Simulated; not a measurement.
# 2H-WTe2 bilayer (2H stacking) in a perpendicular field, part 3 of 4

Aim: how the 2H-WTe2 bilayer (2H stacking) screens a field along its normal, and what the field does to its bands. A positive field points along +c.

Plane-wave DFT, PBEsol-D3(BJ), built-in PAW (the session's first sound run).

So far, gap along the path (eV): step 3 (atoms held, field 0, start network) 0.828; step 5 (field -0.05 V/Å) 0.827; step 6 (field 0.1 V/Å) 0.826; step 7 (field 0.2 V/Å) 0.822; step 8 (field 0.3 V/Å) 0.816.

### 9. Response, atoms held

This step: plane-wave DFT, PBEsol-D3(BJ), built-in PAW; response to a field along the normal, atoms held.

The dipoles give the slope, and the difference of two potentials shows where the field is screened.

This step gave:

```yaml
equivalent_conductor_thickness_p_eps_0ae: 12.57 Å
distance_between_the_outer_atoms: 10.34 Å
```

Table of dipole of the cell by applied field:

```tsv
applied field (V/Å)	dipole of the cell (e·Å)
-0.050	-0.0357
0.000	1.4e-6
0.050	0.0357
0.100	0.0713
0.200	0.143
0.300	0.214
```

Local field over the applied field, running mean. From the potentials at -0.05 and 0.05 V/Å; running mean over 2.5 Å. The local field over applied field by z:

z (Å), local field over applied field and a bar:
```
      4.5      0.997 ##############################
      5.0      0.991 ##############################
      5.5      0.975 #############################
      6.0      0.935 ############################
      6.5      0.850 #########################
      7.0      0.710 #####################
      7.5      0.541 ################
      8.0      0.367 ##########
      8.5      0.209 ######
      9.0      0.098 ##
      9.5      0.051 #
     10.0      0.035 
     10.5      0.030 
     11.0      0.029 
     11.5      0.030 
     12.0      0.035 
     12.5      0.053 #
     13.0      0.089 ##
     13.5      0.124 ###
     14.0      0.142 ####
     14.5      0.138 ###
     15.0      0.114 ###
     15.5      0.076 #
     16.0      0.045 #
     16.5      0.032 
     17.0      0.030 
     17.5      0.029 
     18.0      0.031 
     18.5      0.039 
     19.0      0.061 #
     19.5      0.128 ###
     20.0      0.258 #######
     20.5      0.424 ############
     21.0      0.597 ##################
     21.5      0.761 #######################
     22.0      0.885 ##########################
     22.5      0.952 #############################
     23.0      0.982 ##############################
     23.5      0.993 ##############################
     24.0      0.998 ##############################
```

Electrons, planar mean, per unit field. The induced electron density by z:

```tsv
z (Å)	induced electron density (e/Å³ per V/Å)
5	4.3e-5
6	3.2e-4
7	0.00186
8	0.00290
9	6.9e-4
10	-4.8e-4
11	2.8e-4
12	-3.3e-5
13	-6.5e-4
14	-4.4e-4
15	7.0e-4
16	1.7e-4
17	-1.8e-4
18	3.9e-4
19	-3.1e-4
20	-0.00133
21	-0.00280
22	-6.0e-4
23	-8.5e-5
24	-1.0e-5
```

The smaller of the gaps on the path and on the k-mesh, counted as 0 under 0.03 eV. Gap against applied field:

```tsv
applied field (V/Å)	gap (eV)
-0.050	0.827
0.000	0.828
0.050	0.827
0.100	0.826
0.200	0.823
0.300	0.816
```

By hand: between -0.05 and 0.05 V/Å the dipole changes by 0.07132 e·Å, a slope of 0.7132 e·Å²/V. A perfect conductor of thickness t has p = ε₀AEt, so t = 180.95 × 0.7132 / 10.268 = 12.57 Å (e/ε₀ = 180.95 V·Å, A in Å²).

The induced dipole is that of a conductor 12.57 Å thick.

### 10. Relaxing in the field, field 0.1 V/Å

This step: plane-wave DFT, PBEsol-D3(BJ), built-in PAW.

Now the atoms may follow the field. A weak field makes forces of meV/Å to tens of meV/Å, so the force tolerance is set well below the usual one.

Input file input.yaml:

```yaml
crystal:
  lattice:
    - [3.4433906198, 0.0, 0.0]
    - [-1.7216953099, 2.9820637519, 0.0]
    - [0.0, 0.0, 28.3354826351]
  atoms:
    - { symbol: Te, position: [0.3333333333, 0.6666666667, 0.3176229647] }
    - { symbol: W, position: [0.0, 0.0, 0.3819785492] }
    - { symbol: Te, position: [0.3333333333, 0.6666666667, 0.4464385983] }
    - { symbol: Te, position: [0.0, 0.0, 0.5535614017] }
    - { symbol: W, position: [0.3333333333, 0.6666666667, 0.6180214508] }
    - { symbol: Te, position: [0.0, 0.0, 0.6823770353] }
kpoints:
  mp_grid: { grid: [12, 12, 1] }
hamiltonian:
  xc: pbesol
  dispersion: d3bj
scf:
  occupations: { method: fermi_dirac, width: 0.05 }
  convergence: { dr2_threshold: 1.0e-10 }
efield:
  axis: 3
  dipole_correction: true
  ramp_position: 0.9675
  ramp_width: 0.0649
  amplitude: 0.1
relax:
  f_tol: 0.001
  max_steps: 60
output:
  write_potential: true
  write_density: true
  volumetric_format: npy
```

On the command line:

```bash
$ dft run input.yaml --threads 4 --pin off --max-ram 12288MiB --backend cpu --events-out ev --progress --plain --runs-dir out
```

Numbers of over 12 decimals in the logs are rounded to 6 here.

Output:

```text
[...]
Crystal: 6 atoms, lattice volume = 290.960 Å³
Basis set: ecut = 420 eV, 5651 PW (Γ), exchange–correlation on 48×48×384 points (8 copies of the dense FFT grid, shifted against one another)
Bands: 56, of which v1, the nominal top of the filled ones, is band 46 counted from 1 (45 counted from 0)
Symmetry: 6 space group operations
k-points: 19 of 144 (time reversal used)
[...]
SCF iter   1: F=—  HF=-48123.385061 eV  |F-HF|=—  |Δ(HF+E_count)|=         —  Δρ=2.20e-2  dr2=5.88e0  ethr=3.10e-3  p=0.074 e·Å  D=4.62e-2 V/Å  ΔV_dip=-1.31 eV  dr2_dipole=6.67e-4  V_vac-E_F(+/−)=6.33/5.05 eV  ⟨swp⟩=12.9  Hψ=5155  notcnv=0  defer=1
[...]
SCF iter  15: F=-48122.365806 eV  HF=-48122.365806 eV  |F-HF|=7.28e-12  |Δ(HF+E_count)|=  3.71e-10  Δρ=6.26e-8  dr2=7.84e-11  ethr=1.00e-12  p=0.071 e·Å  D=4.44e-2 V/Å  ΔV_dip=-1.26 eV  dr2_dipole=2.42e-11  V_vac-E_F(+/−)=4.75/3.43 eV  ⟨swp⟩=8.1  Hψ=5626  notcnv=0
SCF 1 converged in 15 iterations: F = -48122.365806 eV  dr2 = 7.84e-11
[...]
relax step   1: F+E_penalty+E_count = -48122.36580556 eV  Δ(F+E_penalty+E_count) = +0.000e0 eV  max|allowed force component| = 1.591e-2 eV/Å  Δτ_max = 0.0000 Å  (15 SCF iters, accepted)
[...]
SCF iter  13: F=-48122.365563 eV  HF=-48122.365563 eV  |F-HF|=4.37e-11  |Δ(HF+E_count)|=  2.18e-11  Δρ=2.66e-8  dr2=9.04e-12  ethr=1.00e-12  p=0.072 e·Å  D=4.47e-2 V/Å  ΔV_dip=-1.27 eV  dr2_dipole=4.38e-14  V_vac-E_F(+/−)=4.76/3.45 eV  ⟨swp⟩=6.1  Hψ=5191  notcnv=0
SCF 2 converged in 13 iterations: F = -48122.365563 eV  dr2 = 9.04e-12
relax step   2: F+E_penalty+E_count = -48122.36556313 eV  Δ(F+E_penalty+E_count) = +2.424e-4 eV  max|allowed force component| = 3.910e-2 eV/Å  Δτ_max = 0.0129 Å  (13 SCF iters, rejected (line search))
SCF iter   1: F=—  HF=-48122.365986 eV  |F-HF|=—  |Δ(HF+E_count)|=         —  Δρ=5.25e-4  dr2=9.74e-4  ethr=1.07e-5  p=0.072 e·Å  D=4.47e-2 V/Å  ΔV_dip=-1.27 eV  dr2_dipole=7.91e-6  V_vac-E_F(+/−)=4.75/3.44 eV  ⟨swp⟩=2.9  Hψ=2024  notcnv=0  defer=40
[...]
SCF iter  12: F=-48122.365818 eV  HF=-48122.365818 eV  |F-HF|=2.91e-11  |Δ(HF+E_count)|=  2.91e-11  Δρ=3.78e-8  dr2=1.45e-11  ethr=1.00e-12  p=0.071 e·Å  D=4.44e-2 V/Å  ΔV_dip=-1.26 eV  dr2_dipole=1.44e-12  V_vac-E_F(+/−)=4.75/3.43 eV  ⟨swp⟩=7.4  Hψ=5066  notcnv=0
SCF 3 converged in 12 iterations: F = -48122.365818 eV  dr2 = 1.45e-11
relax step   3: F+E_penalty+E_count = -48122.36581780 eV  Δ(F+E_penalty+E_count) = -1.225e-5 eV  max|allowed force component| = 3.635e-3 eV/Å  Δτ_max = 0.0022 Å  (12 SCF iters, accepted)
[...]
relax step   4: F+E_penalty+E_count = -48122.36581477 eV  Δ(F+E_penalty+E_count) = +3.034e-6 eV  max|allowed force component| = 6.377e-3 eV/Å  Δτ_max = 0.0007 Å  (9 SCF iters, rejected (line search))
[...]
relax step   5: F+E_penalty+E_count = -48122.36581733 eV  Δ(F+E_penalty+E_count) = +4.778e-7 eV  max|allowed force component| = 6.078e-3 eV/Å  Δτ_max = 0.0003 Å  (8 SCF iters, rejected (line search))
SCF iter   1: F=—  HF=-48122.365818 eV  |F-HF|=—  |Δ(HF+E_count)|=         —  Δρ=7.93e-6  dr2=5.65e-7  ethr=3.96e-9  p=0.072 e·Å  D=4.45e-2 V/Å  ΔV_dip=-1.26 eV  dr2_dipole=2.25e-7  V_vac-E_F(+/−)=4.75/3.43 eV  ⟨swp⟩=2.1  Hψ=1744  notcnv=0  defer=40
[...]
SCF iter   7: F=-48122.365818 eV  HF=-48122.365818 eV  |F-HF|=1.31e-10  |Δ(HF+E_count)|=  1.02e-10  Δρ=7.60e-8  dr2=8.24e-11  ethr=1.00e-12  p=0.071 e·Å  D=4.45e-2 V/Å  ΔV_dip=-1.26 eV  dr2_dipole=1.02e-12  V_vac-E_F(+/−)=4.75/3.43 eV  ⟨swp⟩=7.6  Hψ=5322  notcnv=0
SCF 6 converged in 7 iterations: F = -48122.365818 eV  dr2 = 8.24e-11
relax step   6: F+E_penalty+E_count = -48122.36581847 eV  Δ(F+E_penalty+E_count) = -6.669e-7 eV  max|allowed force component| = 5.320e-4 eV/Å  Δτ_max = 0.0002 Å  (7 SCF iters, accepted)
[...]
the band table was solved once a step of the walk had ended and its energy, with any forces and stress, was formed, with the checks that follow a solve (5406 applications of the Hamiltonian). They found nothing against the state; the energy, forces and stress were not computed again (output.eigenvalues in the input reference)
SCF converged after 7 iterations
Free energy (F): -48122.365818 eV
[...]
Internal energy: -48122.365807 eV  (E = F + TS)
E sigma→0 (E₀):  -48122.365813 eV
Entropy (-TS):   -0.000011 eV (-0.002 meV/atom)
Fermi energy:    4.835035 eV
Dipole field:    D = 0.044455 V/Å  (p = 0.071481 e·Å, saw-weighted, corrected)
Work function:   not extracted (applied field tilts the vacuum); planar V_es + V_field profile in the machine report
[...]
--- Forces (eV/Å), atoms counted from 1 ---
  atom   1  Te     0.00000000    -0.00000000     0.00001739
  atom   2  W      0.00000000     0.00000000    -0.00013706
  atom   3  Te     0.00000000    -0.00000000     0.00053188
  atom   4  Te    -0.00000000     0.00000000    -0.00028151
  atom   5  W      0.00000000    -0.00000000    -0.00030507
  atom   6  Te     0.00000000     0.00000000     0.00017376
  max |Σ_I F_I| component: 6.16e-7 eV/Å
--- Band table (eV; the first three rows and the last of 19) ---
  k-point 0: bands = [... 42 lower, 3.4704, 3.5314, 3.5314, 4.4175, 7.5335, 7.5335, 7.7032, 7.7032, ... 6 higher]
  k-point 1: bands = [... 42 lower, 3.3740, 3.4375, 3.5045, 4.3522, 7.1680, 7.2643, 7.3382, 7.4211, ... 6 higher]
  k-point 2: bands = [... 42 lower, 3.0687, 3.2863, 3.3865, 3.9255, 6.3472, 6.5279, 6.8022, 6.9486, ... 6 higher]
  k-point 18: bands = [... 42 lower, 2.2394, 2.2820, 4.0609, 4.3408, 5.6057, 5.6520, 5.7537, 6.5691, ... 6 higher]
--- Relaxed structure (6 steps of the walk, 3 accepted, 0 SCFs on fresh bases) ---
  F+E_penalty+E_count = -48122.36581847 eV   max|allowed force component| = 5.320e-4 eV/Å
  atoms:
    - { symbol: Te, position: [0.333333, 0.666667, 0.317563] }
    - { symbol: W, position: [0.0, -2.7755575615628914e-17, 0.381900] }
    - { symbol: Te, position: [0.333333, 0.666667, 0.446385] }
    - { symbol: Te, position: [0.0, -2.7755575615628914e-17, 0.553627] }
    - { symbol: W, position: [0.333333, 0.666667, 0.618075] }
    - { symbol: Te, position: [0.0, -2.7755575615628914e-17, 0.682451] }
```

It took 25 s on 4 threads of Intel Xeon Platinum 8488C (Sapphire Rapids), shared host; peak memory 0.86 GiB; 97 s of CPU time.

Hardly anything moved in the relaxation; the energy changed by under 0.2 meV an atom.

This step gave:

* dipole along the normal: 0.07148 e·Å

The relaxation took 6 steps and lowered the energy by 1.3e-5 eV; the largest force on the free atoms ends at 5.3e-4 eV/Å.

The dipole is 0.0715 e·Å, and the gap on the mesh 0.922 eV.

### 11. Field on, atoms free, field -0.1 V/Å

The opposite sign, again from the field-free geometry; the difference of the two cancels what relaxes without a field.

input.yaml, as its differences from that of step 10:

```diff
@@ -25,3 +25,3 @@
   ramp_width: 0.0649
-  amplitude: 0.1
+  amplitude: -0.1
 relax:
```

Output:

```text
[...]
Crystal: 6 atoms, lattice volume = 290.960 Å³
Basis set: ecut = 420 eV, 5651 PW (Γ), exchange–correlation on 48×48×384 points (8 copies of the dense FFT grid, shifted against one another)
Bands: 56, of which v1, the nominal top of the filled ones, is band 46 counted from 1 (45 counted from 0)
Symmetry: 6 space group operations
k-points: 19 of 144 (time reversal used)
[...]
F+E_penalty+E_count = -48122.36581846 eV   max|allowed force component| = 5.324e-4 eV/Å
  atoms:
    - { symbol: Te, position: [0.333333, 0.666667, 0.317549] }
    - { symbol: W, position: [0.0, -2.7755575615628914e-17, 0.381925] }
    - { symbol: Te, position: [0.333333, 0.666667, 0.446373] }
    - { symbol: Te, position: [0.0, -2.7755575615628914e-17, 0.553615] }
    - { symbol: W, position: [0.333333, 0.666667, 0.618100] }
    - { symbol: Te, position: [0.0, -2.7755575615628914e-17, 0.682437] }
[key lines of the parts left out:]
SCF converged after 7 iterations
Free energy (F): -48122.365818 eV
Fermi energy:    4.834878 eV
Dipole field:    D = -0.044455 V/Å  (p = -0.071481 e·Å, saw-weighted, corrected)
```

It took 25 s on 4 threads; peak memory 0.87 GiB; 97 s of CPU time.

Hardly anything moved in the relaxation; the energy changed by under 0.2 meV an atom.

This step gave:

| Item | Value |
| --- | --- |
| dipole along the normal | -0.07148 e·Å |

The relaxation took 6 steps and lowered the energy by 1.3e-5 eV; the largest force on the free atoms ends at 5.3e-4 eV/Å.

The dipole is -0.0715 e·Å, and the gap on the mesh 0.922 eV.

### 12. Response, atoms relaxed

This step: plane-wave DFT, PBEsol-D3(BJ), built-in PAW; response to a field along the normal, atoms relaxed.

The same analysis on the two relaxed runs holds the ionic part too; their mesh is coarser, so small differences from the held value can come from that.

This step gave:

```
equivalent conductor thickness p/(ε₀AE) : 12.60 Å
```

The dipole of the cell by applied field:

```tsv
applied field (V/Å)	dipole of the cell (e·Å)
-0.1000	-0.0715
0.1000	0.0715
```

Local field over the applied field, running mean. From the potentials at -0.1 and 0.1 V/Å; running mean over 2.5 Å. The local field over applied field by z:

```tsv
z (Å)	local field over applied field
4.5	0.997
5.0	0.991
5.5	0.975
6.0	0.935
6.5	0.854
7.0	0.714
7.5	0.530
8.0	0.368
8.5	0.187
9.0	0.0592
9.5	0.0384
10.0	0.0686
10.5	0.0522
11.0	0.0473
11.5	0.0662
12.0	0.0389
12.5	0.0197
13.0	0.0610
13.5	0.130
14.0	0.130
14.5	0.136
15.0	0.111
15.5	0.0408
16.0	0.0185
16.5	0.0529
17.0	0.0630
17.5	0.0429
18.0	0.0614
18.5	0.0621
19.0	0.0337
19.5	0.0887
20.0	0.246
20.5	0.422
21.0	0.589
21.5	0.768
22.0	0.886
22.5	0.952
23.0	0.982
23.5	0.993
24.0	0.998
```

The induced electron density oscillates, so the rows of the table below give means over windows of 1 Å about each position, cut where the curve ends. Its maxima inside the range that stand out by 2 % of the span (Å: e/Å³ per V/Å): 7.7: 0.00310, 9.3: 0.00509, 10.3: 0.00505, 11.8: -0.00218, 13.0: 0.00312, 14.6: 4.7e-4, 16.1: 0.00439, 17.0: 0.00524, 18.4: -0.00237, 19.6: 0.00350. Its minima: 8.7: -0.00350, 9.9: 0.00237, 11.4: -0.00524, 12.2: -0.00439, 13.7: -4.7e-4, 15.3: -0.00312, 16.5: 0.00218, 18.0: -0.00505, 19.0: -0.00509, 20.7: -0.00310.

Electrons, planar mean, per unit field. Induced electron density against z; means over each step:

```tsv
z (Å)	induced electron density (e/Å³ per V/Å)
5	5.1e-5
6	3.7e-4
7	0.00185
8	0.00141
9	8.2e-4
10	0.00369
11	-0.00155
12	-0.00332
13	0.00109
14	-1.1e-4
15	-0.00112
16	0.00243
17	0.00316
18	-0.00314
19	-0.00296
20	6.1e-4
21	-0.00249
22	-6.8e-4
23	-1.0e-4
24	-1.6e-5
```

The induced dipole is that of a conductor 12.60 Å thick.

### 13. With spin-orbit coupling, k-mesh 12×12×1

This step: plane-wave DFT, PBE, fully relativistic PAW with spin-orbit coupling.

Heavy atoms split their bands by spin-orbit coupling, so this run uses fully relativistic files and two-component states.

input.yaml, the sections that differ from step 11:

```yaml
kpoints:
  mp_grid: { grid: [12, 12, 1] }
  band_path:
    path: [[0, 0, 0], [0.5, 0, 0], [0.33333333, 0.33333333, 0], [0, 0, 0]]
    npoints: 16
hamiltonian:
  xc: pbe
  pseudopotentials: { kind: paw_fr }
magnetization:
  noncollinear: true
  spin_orbit: true
scf:
  occupations: { method: fermi_dirac, width: 0.05 }
  convergence: { dr2_threshold: 1.0e-09 }
efield:
  axis: 3
  dipole_correction: true
  ramp_position: 0.97
  ramp_width: 0.06
  amplitude: 0
# crystal, output: as in step 11
# relax: removed
```

Output:

```text
[...]
non-collinear run that drives no moment, with spin-orbit: no starting moment large enough to seed its density (crystal.atoms[].spin), no starting occupations that ask for one, no magnetisation constraint and no magnetic field, so the semilocal B_xc is pinned to zero
Crystal: 6 atoms, lattice volume = 290.960 Å³
Basis set: ecut = 420 eV, 5651 PW (Γ)
Bands: 112, of which v1, the nominal top of the filled ones, is band 92 counted from 1 (91 counted from 0)
Symmetry: 6 space group operations + 6 with time reversal
k-points: 19 of 144 (time reversal used)
Projection manifold: j_resolved (fully-relativistic pseudo-atomic orbitals)
[...]
SCF iter   1: F=—  HF=-48750.517933 eV  |F-HF|=—  |Δ(HF+E_count)|=         —  Δρ=2.16e-2  dr2=5.68e0  dr2_m=0.00e0 (ungated)  ethr=3.10e-3  |M|=0.00e0 ∫|m|=0.00e0 μB  |m|>n=0.0e0 m-floor=0.0e0 τ_xc=0.0e0  β_m=0.30  p=0.000 e·Å  D=2.52e-13 V/Å  ΔV_dip=-0.00 eV  dr2_dipole=9.23e-7  V_vac-E_F(+/−)=5.58/5.58 eV  ⟨swp⟩=10.7  Hψ=11432  notcnv=0  defer=17
[...]
spin=Noncollinear: Resta preconditioning applied to the charge; magnetization (m_x, m_y, m_z) channels mix plain (no charge-response kernel on spin).
SCF iter   2: F=—  HF=-48749.817027 eV  |F-HF|=—  |Δ(HF+E_count)|=   7.01e-1  Δρ=1.46e-2  dr2=9.18e-1  dr2_m=0.00e0 (ungated)  ethr=3.10e-3  |M|=0.00e0 ∫|m|=0.00e0 μB  |m|>n=0.0e0 m-floor=0.0e0 τ_xc=0.0e0  β_m=0.38  p=-0.000 e·Å  D=-8.87e-5 V/Å  ΔV_dip=0.00 eV  dr2_dipole=2.35e-6  V_vac-E_F(+/−)=4.77/4.76 eV  ⟨swp⟩=2.9  Hψ=2810  notcnv=0  defer=190
[...]
SCF iter  14: F=-48749.599452 eV  HF=-48749.599452 eV  |F-HF|=1.24e-10  |Δ(HF+E_count)|=   1.22e-9  Δρ=1.51e-7  dr2=2.19e-10  dr2_m=0.00e0 (ungated)  ethr=1.09e-12  |M|=0.00e0 ∫|m|=0.00e0 μB  |m|>n=0.0e0 m-floor=0.0e0 τ_xc=0.0e0  p=-0.000 e·Å  D=-1.04e-7 V/Å  ΔV_dip=0.00 eV  dr2_dipole=5.15e-12  V_vac-E_F(+/−)=3.98/3.98 eV  ⟨swp⟩=13.4  Hψ=8052  notcnv=0
SCF 1 converged in 14 iterations: F = -48749.599452 eV  dr2 = 2.19e-10
[...]
SCF converged after 14 iterations
Magnetization: |M| = 0.0000 μB,  M = (+0.0000, +0.0000, +0.0000) μB
Absolute magnetization: 0.0000 μB (∫|m|)
  site 0: m = (+0.0000, +0.0000, +0.0000) μB, |m| = 0.0000 μB  (R = 1.11 Å)
  site 1: m = (+0.0000, +0.0000, +0.0000) μB, |m| = 0.0000 μB  (R = 1.11 Å)
  site 2: m = (+0.0000, +0.0000, +0.0000) μB, |m| = 0.0000 μB  (R = 1.11 Å)
  site 3: m = (+0.0000, +0.0000, +0.0000) μB, |m| = 0.0000 μB  (R = 1.11 Å)
  site 4: m = (+0.0000, +0.0000, +0.0000) μB, |m| = 0.0000 μB  (R = 1.11 Å)
  site 5: m = (+0.0000, +0.0000, +0.0000) μB, |m| = 0.0000 μB  (R = 1.11 Å)
Free energy (F): -48749.599452 eV
[...]
Internal energy: -48749.599428 eV  (E = F + TS)
E sigma→0 (E₀):  -48749.599440 eV
Entropy (-TS):   -0.000024 eV (-0.004 meV/atom)
Fermi energy:    5.010493 eV
Dipole field:    D = 0.000002 V/Å  (p = 0.000004 e·Å, saw-weighted, corrected)
Work function:   Φ+ = 3.9840 eV   Φ− = 3.9841 eV
[...]
--- Band table (eV; the first three rows and the last of 19) ---
  k-point 0: bands = [... 88 lower, 3.8833, 3.8833, 4.6273, 4.6273, 7.3006, 7.3006, 7.4419, 7.4419, ... 16 higher]
  k-point 1: bands = [... 88 lower, 3.8108, 3.8108, 4.5422, 4.5422, 7.1515, 7.1515, 7.2624, 7.2624, ... 16 higher]
  k-point 2: bands = [... 88 lower, 3.6559, 3.6559, 4.1133, 4.1133, 6.4826, 6.4826, 6.6626, 6.6626, ... 16 higher]
  k-point 18: bands = [... 88 lower, 4.0898, 4.0898, 4.6119, 4.6119, 5.6310, 5.6310, 5.7663, 5.7663, ... 16 higher]
```

Run time: 1.7 min. Hardware: 4 threads; peak memory 3.1 GiB; 6.6 min of CPU time.

Numbers from this step:

```
dipole along the normal            : 3.90e-6 e·Å
gap along the path                 : 0.7634 eV
smallest direct gap along the path : 1.019 eV
ionisation energy, upper face      : 4.367 eV
electron affinity, upper face      : 3.604 eV
gap, the smaller of path and mesh  : 0.7634 eV
```

Electronic bands along the path, in eV, zero at the Fermi level of the run, which the smearing sets inside the gap:

```tsv
point	band 89	band 90	band 91	band 92	band 93	band 94	band 95	band 96
Γ	-1.13	-1.13	-0.38	-0.38	2.29	2.29	2.43	2.43
halfway	-1.50	-1.50	-1.35	-1.35	0.93	0.93	1.25	1.25
M	-1.04	-1.04	-0.79	-0.79	1.31	1.31	1.31	1.31
halfway	-1.19	-1.19	-0.71	-0.71	1.11	1.11	1.31	1.31
K	-0.92	-0.92	-0.40	-0.40	0.62	0.62	0.76	0.76
halfway	-1.31	-1.31	-0.98	-0.98	0.50	0.50	0.97	0.97
Γ	-1.13	-1.13	-0.38	-0.38	2.29	2.29	2.43	2.43
```

The gap is 0.76 eV, with the valence edge 4.37 eV and the conduction edge 3.60 eV under the upper vacuum level.

(Part 3 of 4 ends here.)

[Logs are printed without paths, hosts, clocks, repeated set-up lines and the standing remarks that a program may print on its own settings, such as how far it seeks lower states.]

[Hosts, paths, dates, database ids (printed as entryN), source tags and the programs' standing remarks are cut or masked in the printed files.]

[Maps of the electrostatic potential energy from the program leave out the sawtooth potential of an applied field or a dipole correction, so their vacuum need not be flat; planar profiles and work functions include it.]
